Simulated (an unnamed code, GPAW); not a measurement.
# A 7-layer slab of Os(0001): work function by functional and basis, part 2 of 3

Aim: the work function of both faces of a 7-layer slab of Os(0001), and its spread over functionals and bases.

GPAW 26.7.0 and the unnamed code; unnamed-code plane waves; slab in vacuum with a dipole correction, relaxation (the session's first sound run).

So far, upper work function (eV): step 2 (relaxing the atoms) 5.32.

## Step 3: Plane waves, PBE

With the geometry fixed, the planar mean of the potential gives the vacuum level on each side.

This step: GPAW, PAW setups; slab in vacuum (GPAW 26.7.0).

run.py reads:

```python
import json
import numpy as np
from ase import Atoms
from gpaw import GPAW, PW

slab = Atoms(
    ['Os', 'Os', 'Os', 'Os', 'Os', 'Os', 'Os'],
    positions=[
        [0.00000, 0.00000, 7.00000],
        [2.74000, 1.58194, 9.16323],
        [0.00000, 0.00000, 11.32646],
        [2.74000, 1.58194, 13.51622],
        [0.00000, 0.00000, 15.70786],
        [2.74000, 1.58194, 17.88406],
        [0.00000, 0.00000, 19.98604]],
    cell=[[2.74, 0.0, 0.0], [1.37, 2.37291, 0.0], [0.0, 0.0, 26.97938]],
    pbc=[True, True, False])

slab.calc = GPAW(mode=PW(400), xc='PBE', kpts={'size': (13, 13, 1), 'gamma': True},
                 occupations={'name': 'fermi-dirac', 'width': 0.1}, nbands='160%',
                 convergence={'density': 1e-05}, maxiter=200,
                 poissonsolver={'dipolelayer': 'xy'},
                 symmetry={'tolerance': 1e-3}, txt='slab.txt')
result = {}
energy = slab.get_potential_energy()
fermi = slab.calc.get_fermi_level()
v = slab.calc.get_electrostatic_potential().mean((0, 1)) - fermi
n = slab.calc.get_pseudo_density().mean((0, 1))
L = slab.cell[2, 2]
z = np.arange(len(v)) * L / len(v)
low, high = slab.positions[:, 2].min(), slab.positions[:, 2].max()
below, above = np.interp([low - 4.8, high + 4.8], z, v)
slopes = [np.interp(x, z, np.gradient(v, z)) for x in (low - 4.8, high + 4.8)]
eps = np.array([[slab.calc.get_eigenvalues(k, s) for k in range(len(slab.calc.get_ibz_k_points()))]
                for s in range(slab.calc.get_number_of_spins())]) - fermi
top, bottom = eps[eps < 0].max(), eps[eps > 0].min()
dipole = slab.get_dipole_moment()[2]
print(f'energy {energy:.4f} eV, Fermi level {fermi:.4f} eV, dipole {dipole:.5f} e A')
print(f'potential 4.8 A off the faces, from the Fermi level: lower {below:.4f} eV, upper {above:.4f} eV')
print(f'slope of the potential there: lower {slopes[0]:.5f}, upper {slopes[1]:.5f} eV/A')
print(f'nearest levels on the mesh: {top:.4f} and {bottom:.4f} eV')
print('magnetic moment', round(slab.get_magnetic_moment(), 3))
result.update(energy=energy, fermi=fermi, dipole=dipole, below=below, above=above, slopes=slopes, edges=[top, bottom],
              z=z.tolist(), v=v.tolist(), n=n.tolist(), positions=slab.positions.tolist(),
              forces=slab.get_forces(apply_constraint=False).tolist(), moments=slab.get_magnetic_moments().tolist())
json.dump(result, open('result.json', 'w'))
```

The run is started by

```
$ OMP_NUM_THREADS=1 OPENBLAS_NUM_THREADS=1 python run.py
```

The log of the run:

```text
energy -75.6717 eV, Fermi level 6.5029 eV, dipole 0.00181 e A
potential 4.8 A off the faces, from the Fermi level: lower 5.3754 eV, upper 5.3267 eV
slope of the potential there: lower -0.00071, upper 0.00097 eV/A
nearest levels on the mesh: -0.0204 and 0.0287 eV
magnetic moment 0.0
```

This step gave:

| Property | Result |
| --- | --- |
| dipole along the normal | 0.001806 e·Å |
| levels nearest the Fermi level on the mesh | -0.02044, 0.02869 eV from the Fermi level |
| upper work function | 5.327 eV |

The electrostatic potential energy of an electron (without an applied field's), less the Fermi level, planar mean oscillates, so the rows of the table below give means over windows of 2.16 Å about each position, cut where the curve ends. Its maxima inside the range that stand out by 2 % of the span (Å: eV): 8.1: -2.72, 10.3: -2.93, 12.4: -2.61, 14.6: -2.65, 16.8: -2.87, 19.0: -3.59. Its minima: 7.0: -31.2, 9.2: -31.8, 11.3: -31.7, 13.5: -31.6, 15.8: -31.5, 17.9: -31.8, 20.0: -31.2.

The electrostatic potential energy of an electron (without an applied field's), less the Fermi level, planar mean by z; means over each step:

z (Å), electrostatic potential energy of an electron (without an applied field's), less the Fermi level, planar mean (eV) and a bar from the least value:
```
     1.08        5.4 ##############################
     3.24        5.4 ##############################
     5.40        1.7 #########################
     7.56      -15.4 #
     9.72      -15.8 #
    11.88      -15.5 #
    14.04      -15.5 #
    16.20      -15.6 #
    18.36      -16.2 
    20.52      -12.8 #####
    22.68        5.1 ##############################
    24.84        5.3 ##############################
```

Table of pseudo valence density, planar mean by z:

z (Å), pseudo valence density, planar mean (e/Å³) and a bar:
```
      3.0       0.00 
      3.5       0.00 
      4.0       0.00 
      4.5       0.00 
      5.0       0.02 
      5.5       0.06 #
      6.0       0.23 ####
      6.5       0.84 #############
      7.0       1.95 ##############################
      7.5       0.87 #############
      8.0       0.43 #######
      8.5       0.62 #########
      9.0       1.78 ###########################
      9.5       1.28 ####################
     10.0       0.49 #######
     10.5       0.49 ########
     11.0       1.31 ####################
     11.5       1.76 ###########################
     12.0       0.61 #########
     12.5       0.41 ######
     13.0       0.84 #############
     13.5       1.95 ##############################
     14.0       0.89 ##############
     14.5       0.42 ######
     15.0       0.57 #########
     15.5       1.68 ##########################
     16.0       1.43 ######################
     16.5       0.51 ########
     17.0       0.46 #######
     17.5       1.14 #################
     18.0       1.86 ############################
     18.5       0.69 ###########
     19.0       0.46 #######
     19.5       0.92 ##############
     20.0       1.96 ##############################
     20.5       0.80 ############
     21.0       0.22 ###
     21.5       0.06 #
     22.0       0.02 
     22.5       0.00 
     23.0       0.00 
     23.5       0.00 
     24.0       0.00
```

Force by atom:

```csv
atom,x (eV/Å),y (eV/Å),z (eV/Å),size
Os1,0.000,0.000,0.793,0.793
Os2,0.000,0.000,-0.738,0.738
Os3,0.000,0.000,0.027,0.027
Os4,0.000,0.000,0.003,0.003
Os5,0.000,0.000,0.005,0.005
Os6,0.000,0.000,-0.003,0.003
Os7,0.000,0.000,-0.081,0.081
```

The potential is flat to 9.7e-4 eV/Å where it is read, so the vacuum is wide enough. The geometry is the other program's minimum; here the largest force on a free atom is 0.081 eV/Å.

## Step 4: Self-consistent run: xc = "revPBE"

The same geometry under revPBE, to see how far the functional moves the levels against the vacuum.

run.py: that of step 3 with these lines changed.

```diff
@@ -18,3 +18,3 @@
 
-slab.calc = GPAW(mode=PW(400), xc='PBE', kpts={'size': (13, 13, 1), 'gamma': True},
+slab.calc = GPAW(mode=PW(400), xc='revPBE', kpts={'size': (13, 13, 1), 'gamma': True},
                  occupations={'name': 'fermi-dirac', 'width': 0.1}, nbands='160%',
```

The log of the run:

```text
energy -72.2590 eV, Fermi level 6.5852 eV, dipole 0.00185 e A
potential 4.8 A off the faces, from the Fermi level: lower 5.2509 eV, upper 5.2010 eV
slope of the potential there: lower -0.00080, upper 0.00104 eV/A
nearest levels on the mesh: -0.0186 and 0.0274 eV
magnetic moment 0.0
```

This step gave:

```
dipole along the normal                    : 0.001851 e·Å
levels nearest the Fermi level on the mesh : -0.01862, 0.02737 eV from the Fermi level
upper work function                        : 5.201 eV
lower work function                        : 5.251 eV
```

The electrostatic potential energy of an electron (without an applied field's), less the Fermi level, planar mean oscillates, so the rows of the table below give means over windows of 2.16 Å about each position, cut where the curve ends. Its maxima inside the range that stand out by 2 % of the span (Å: eV): 8.1: -2.78, 10.3: -2.99, 12.4: -2.67, 14.6: -2.71, 16.8: -2.93, 19.0: -3.65. Its minima: 7.0: -31.2, 9.2: -31.9, 11.3: -31.8, 13.5: -31.7, 15.8: -31.6, 17.9: -31.9, 20.0: -31.3.

Electrostatic potential energy of an electron (without an applied field's), less the Fermi level, planar mean against z; means over each step:

z (Å), electrostatic potential energy of an electron (without an applied field's), less the Fermi level, planar mean (eV) and a bar from the least value:
```
     1.08        5.2 ##############################
     3.24        5.2 ##############################
     5.40        1.6 #########################
     7.56      -15.4 #
     9.72      -15.8 #
    11.88      -15.6 #
    14.04      -15.5 #
    16.20      -15.7 #
    18.36      -16.2 
    20.52      -12.8 #####
    22.68        5.0 ##############################
    24.84        5.2 ##############################
```

Pseudo valence density, planar mean against z:

```csv
z (Å),"pseudo valence density, planar mean (e/Å³)"
3.0,9.3e-5
3.5,3.4e-4
4.0,0.00124
4.5,0.00446
5.0,0.0168
5.5,0.0625
6.0,0.232
6.5,0.839
7.0,1.95
7.5,0.874
8.0,0.430
8.5,0.620
9.0,1.78
9.5,1.28
10.0,0.485
10.5,0.492
11.0,1.31
11.5,1.76
12.0,0.609
12.5,0.409
13.0,0.839
13.5,1.95
14.0,0.894
14.5,0.418
15.0,0.572
15.5,1.68
16.0,1.43
16.5,0.510
17.0,0.457
17.5,1.14
18.0,1.86
18.5,0.689
19.0,0.460
19.5,0.917
20.0,1.96
20.5,0.796
21.0,0.225
21.5,0.0602
22.0,0.0161
22.5,0.00441
23.0,0.00123
23.5,3.4e-4
24.0,9.5e-5
```

Force by atom:

```csv
atom,x (eV/Å),y (eV/Å),z (eV/Å),size
Os1,0.000,0.000,0.637,0.637
Os2,0.000,0.000,-0.734,0.734
Os3,0.000,0.000,0.034,0.034
Os4,0.000,0.000,0.003,0.003
Os5,0.000,0.000,0.001,0.001
Os6,0.000,0.000,-0.026,0.026
Os7,0.000,0.000,0.087,0.087
```

The upper face's work function is 5.201 eV, against 5.327 eV in the first plane-wave PBE run at this geometry.

## Step 5: OptPBE vdW: xc = "optPBE-vdW"

The same geometry under optPBE-vdW, to see how far the functional moves the levels against the vacuum (the van der Waals functionals take revPBE setups).

run.py: that of step 4 with these lines changed.

```diff
@@ -18,3 +18,3 @@
 
-slab.calc = GPAW(mode=PW(400), xc='revPBE', kpts={'size': (13, 13, 1), 'gamma': True},
+slab.calc = GPAW(mode=PW(400), xc='optPBE-vdW', kpts={'size': (13, 13, 1), 'gamma': True},
                  occupations={'name': 'fermi-dirac', 'width': 0.1}, nbands='160%',
```

The log of the run:

```text
energy -190.2488 eV, Fermi level 6.4297 eV, dipole 0.00176 e A
potential 4.8 A off the faces, from the Fermi level: lower 5.5212 eV, upper 5.4740 eV
slope of the potential there: lower -0.00121, upper 0.00145 eV/A
nearest levels on the mesh: -0.0171 and 0.0107 eV
magnetic moment 0.0
```

This step gave:

```
dipole along the normal                    : 0.001765 e·Å
levels nearest the Fermi level on the mesh : -0.01713, 0.01072 eV from the Fermi level
upper work function                        : 5.474 eV
lower work function                        : 5.521 eV
```

The upper face's work function is 5.474 eV, against 5.327 eV in the first plane-wave PBE run at this geometry.

## Step 6: Self-consistent run: xc = "vdW-DF2"

The same geometry under vdW-DF2, to see how far the functional moves the levels against the vacuum (the van der Waals functionals take revPBE setups).

run.py: that of step 5 with these lines changed.

```diff
@@ -18,3 +18,3 @@
 
-slab.calc = GPAW(mode=PW(400), xc='optPBE-vdW', kpts={'size': (13, 13, 1), 'gamma': True},
+slab.calc = GPAW(mode=PW(400), xc='vdW-DF2', kpts={'size': (13, 13, 1), 'gamma': True},
                  occupations={'name': 'fermi-dirac', 'width': 0.1}, nbands='160%',
```

The log of the run:

```text
energy -1144.7666 eV, Fermi level 6.5886 eV, dipole 0.00150 e A
potential 4.8 A off the faces, from the Fermi level: lower 5.5804 eV, upper 5.5402 eV
slope of the potential there: lower -0.00143, upper 0.00189 eV/A
nearest levels on the mesh: -0.0161 and 0.0040 eV
magnetic moment 0.0
```

Numbers from this step:

```yaml
dipole_along_the_normal: 0.001502 e·Å
levels_nearest_the_fermi_level_on_the_mesh: -0.01607, 0.004014 eV from the Fermi level
upper_work_function: 5.540 eV
lower_work_function: 5.580 eV
```

The electrostatic potential energy of an electron (without an applied field's), less the Fermi level, planar mean oscillates, so the rows of the table below give means over windows of 2.16 Å about each position, cut where the curve ends. Its maxima inside the range that stand out by 2 % of the span (Å: eV): 8.1: -3.15, 10.3: -3.36, 12.4: -3.04, 14.6: -3.07, 16.8: -3.30, 19.0: -4.02. Its minima: 7.0: -31.3, 9.2: -32.0, 11.3: -31.9, 13.5: -31.8, 15.8: -31.7, 17.9: -32.0, 20.0: -31.4.

Table of electrostatic potential energy of an electron (without an applied field's), less the Fermi level, planar mean by z; means over each step:

```csv
z (Å),"electrostatic potential energy of an electron (without an applied field's), less the Fermi level, planar mean (eV)"
1.08,5.58
3.24,5.56
5.40,1.71
7.56,-15.6
9.72,-16.1
11.88,-15.8
14.04,-15.8
16.20,-15.9
18.36,-16.5
20.52,-12.9
22.68,5.26
24.84,5.54
```

The upper face's work function is 5.540 eV, against 5.327 eV in the first plane-wave PBE run at this geometry.

## Step 7: Self-consistent run: xc = "LDA"

The same geometry under LDA, to see how far the functional moves the levels against the vacuum.

run.py: that of step 6 with these lines changed.

```diff
@@ -18,3 +18,3 @@
 
-slab.calc = GPAW(mode=PW(400), xc='vdW-DF2', kpts={'size': (13, 13, 1), 'gamma': True},
+slab.calc = GPAW(mode=PW(400), xc='LDA', kpts={'size': (13, 13, 1), 'gamma': True},
                  occupations={'name': 'fermi-dirac', 'width': 0.1}, nbands='160%',
```

The log of the run:

```text
energy -85.5099 eV, Fermi level 6.1598 eV, dipole 0.00196 e A
potential 4.8 A off the faces, from the Fermi level: lower 5.7023 eV, upper 5.6511 eV
slope of the potential there: lower -0.00059, upper 0.00083 eV/A
nearest levels on the mesh: -0.0259 and 0.0284 eV
magnetic moment 0.0
```

This step gave:

```yaml
dipole_along_the_normal: 0.001960 e·Å
levels_nearest_the_fermi_level_on_the_mesh: -0.02590, 0.02838 eV from the Fermi level
upper_work_function: 5.651 eV
lower_work_function: 5.702 eV
```

The electrostatic potential energy of an electron (without an applied field's), less the Fermi level, planar mean oscillates, so the rows of the table below give means over windows of 2.16 Å about each position, cut where the curve ends. Its maxima inside the range that stand out by 2 % of the span (Å: eV): 8.1: -2.34, 10.3: -2.56, 12.4: -2.24, 14.6: -2.28, 16.8: -2.51, 19.0: -3.21. Its minima: 7.0: -30.8, 9.2: -31.5, 11.3: -31.4, 13.5: -31.3, 15.8: -31.2, 17.9: -31.5, 20.0: -30.9.

Table of electrostatic potential energy of an electron (without an applied field's), less the Fermi level, planar mean by z; means over each step:

```csv
z (Å),"electrostatic potential energy of an electron (without an applied field's), less the Fermi level, planar mean (eV)"
1.08,5.70
3.24,5.69
5.40,2.05
7.56,-15.0
9.72,-15.4
11.88,-15.1
14.04,-15.1
16.20,-15.3
18.36,-15.8
20.52,-12.5
22.68,5.43
24.84,5.65
```

The upper face's work function is 5.651 eV, against 5.327 eV in the first plane-wave PBE run at this geometry.

## Step 8: Self-consistent run: xc = "RPBE"

The same geometry under RPBE, to see how far the functional moves the levels against the vacuum.

run.py: that of step 7 with these lines changed.

```diff
@@ -18,3 +18,3 @@
 
-slab.calc = GPAW(mode=PW(400), xc='LDA', kpts={'size': (13, 13, 1), 'gamma': True},
+slab.calc = GPAW(mode=PW(400), xc='RPBE', kpts={'size': (13, 13, 1), 'gamma': True},
                  occupations={'name': 'fermi-dirac', 'width': 0.1}, nbands='160%',
```

The log of the run:

```text
energy -71.4398 eV, Fermi level 6.6068 eV, dipole 0.00187 e A
potential 4.8 A off the faces, from the Fermi level: lower 5.2320 eV, upper 5.1815 eV
slope of the potential there: lower -0.00079, upper 0.00106 eV/A
nearest levels on the mesh: -0.0179 and 0.0268 eV
magnetic moment 0.0
```

Numbers from this step:

```yaml
dipole_along_the_normal: 0.001871 e·Å
levels_nearest_the_fermi_level_on_the_mesh: -0.01788, 0.02677 eV from the Fermi level
upper_work_function: 5.182 eV
lower_work_function: 5.232 eV
```

The upper face's work function is 5.182 eV, against 5.327 eV in the first plane-wave PBE run at this geometry.

## Step 9: Real-space grid: mode = "fd"

A real-space grid is a second complete basis, so it checks the plane-wave result.

run.py: that of step 8 with these lines changed.

```diff
@@ -3,3 +3,3 @@
 from ase import Atoms
-from gpaw import GPAW, PW
+from gpaw import GPAW
 
@@ -18,3 +18,3 @@
 
-slab.calc = GPAW(mode=PW(400), xc='RPBE', kpts={'size': (13, 13, 1), 'gamma': True},
+slab.calc = GPAW(mode='fd', h=0.18, xc='PBE', kpts={'size': (13, 13, 1), 'gamma': True},
                  occupations={'name': 'fermi-dirac', 'width': 0.1}, nbands='160%',
```

The log of the run:

```text
energy -76.1853 eV, Fermi level -5.3519 eV, dipole 0.00178 e A
potential 4.8 A off the faces, from the Fermi level: lower 5.3767 eV, upper 5.3267 eV
slope of the potential there: lower -0.00070, upper 0.00076 eV/A
nearest levels on the mesh: -0.0213 and 0.0300 eV
magnetic moment 0.0
```

Numbers from this step:

```yaml
dipole_along_the_normal: 0.001781 e·Å
levels_nearest_the_fermi_level_on_the_mesh: -0.02128, 0.02997 eV from the Fermi level
upper_work_function: 5.327 eV
lower_work_function: 5.377 eV
```

The electrostatic potential energy of an electron (without an applied field's), less the Fermi level, planar mean oscillates, so the rows of the table below give means over windows of 2.19 Å about each position, cut where the curve ends. Its maxima inside the range that stand out by 2 % of the span (Å: eV): 8.1: -2.75, 10.2: -2.98, 12.4: -2.63, 14.6: -2.61, 16.8: -2.82, 19.0: -3.49. Its minima: 7.0: -31.2, 9.2: -31.7, 11.3: -31.7, 13.5: -31.6, 15.7: -31.6, 17.9: -31.9, 20.0: -31.2.

Electrostatic potential energy of an electron (without an applied field's), less the Fermi level, planar mean against z; means over each step:

```csv
z (Å),"electrostatic potential energy of an electron (without an applied field's), less the Fermi level, planar mean (eV)"
1.09,5.38
3.29,5.36
5.48,0.895
7.67,-15.4
9.86,-15.8
12.05,-15.5
14.24,-15.4
16.43,-15.7
18.62,-16.5
20.81,-9.60
23.00,5.23
25.19,5.33
```

The upper face's work function is 5.327 eV, against 5.327 eV in the first plane-wave PBE run at this geometry.

## Step 10: Atomic orbitals: mode = "lcao"

Atom-centred orbitals end a few angstrom from the surface, which tests how much the density's tail matters.

run.py: that of step 9 with these lines changed.

```diff
@@ -18,4 +18,4 @@
 
-slab.calc = GPAW(mode='fd', h=0.18, xc='PBE', kpts={'size': (13, 13, 1), 'gamma': True},
-                 occupations={'name': 'fermi-dirac', 'width': 0.1}, nbands='160%',
+slab.calc = GPAW(mode='lcao', basis='dzp', h=0.18, xc='PBE', kpts={'size': (13, 13, 1), 'gamma': True},
+                 occupations={'name': 'fermi-dirac', 'width': 0.1}, nbands='120%',
                  convergence={'density': 1e-05}, maxiter=200,
```

The log of the run:

```text
energy -73.6266 eV, Fermi level -5.4051 eV, dipole 0.00177 e A
potential 4.8 A off the faces, from the Fermi level: lower 5.4299 eV, upper 5.3802 eV
slope of the potential there: lower -0.00050, upper 0.00051 eV/A
nearest levels on the mesh: -0.0164 and 0.0163 eV
magnetic moment 0.0
```

This step gave:

```yaml
dipole_along_the_normal: 0.001768 e·Å
levels_nearest_the_fermi_level_on_the_mesh: -0.01638, 0.01630 eV from the Fermi level
upper_work_function: 5.380 eV
lower_work_function: 5.430 eV
```

The electrostatic potential energy of an electron (without an applied field's), less the Fermi level, planar mean oscillates, so the rows of the table below give means over windows of 2.19 Å about each position, cut where the curve ends. Its maxima inside the range that stand out by 2 % of the span (Å: eV): 8.1: -2.89, 10.2: -3.05, 12.4: -2.67, 14.6: -2.65, 16.8: -2.89, 19.0: -3.67. Its minima: 7.0: -31.3, 9.2: -31.8, 11.3: -31.8, 13.5: -31.7, 15.7: -31.7, 17.9: -32.0, 20.0: -31.4.

Electrostatic potential energy of an electron (without an applied field's), less the Fermi level, planar mean against z; means over each step:

z (Å), electrostatic potential energy of an electron (without an applied field's), less the Fermi level, planar mean (eV) and a bar from the least value:
```
     1.09        5.4 ##############################
     3.29        5.4 ##############################
     5.48        1.0 ########################
     7.67      -15.6 #
     9.86      -15.9 #
    12.05      -15.5 ##
    14.24      -15.5 ##
    16.43      -15.7 #
    18.62      -16.7 
    20.81       -9.6 ##########
    23.00        5.3 ##############################
    25.19        5.4 ##############################
```

The upper face's work function is 5.380 eV, against 5.327 eV in the first plane-wave PBE run at this geometry.

(Continued in part 3 of 3.)

[Logs are printed without paths, hosts, clocks, repeated set-up lines and the standing remarks that a program may print on its own settings, such as how far it seeks lower states.]

[Hosts, paths, dates, database ids (printed as entryN), source tags and the programs' standing remarks are cut or masked in the printed files.]
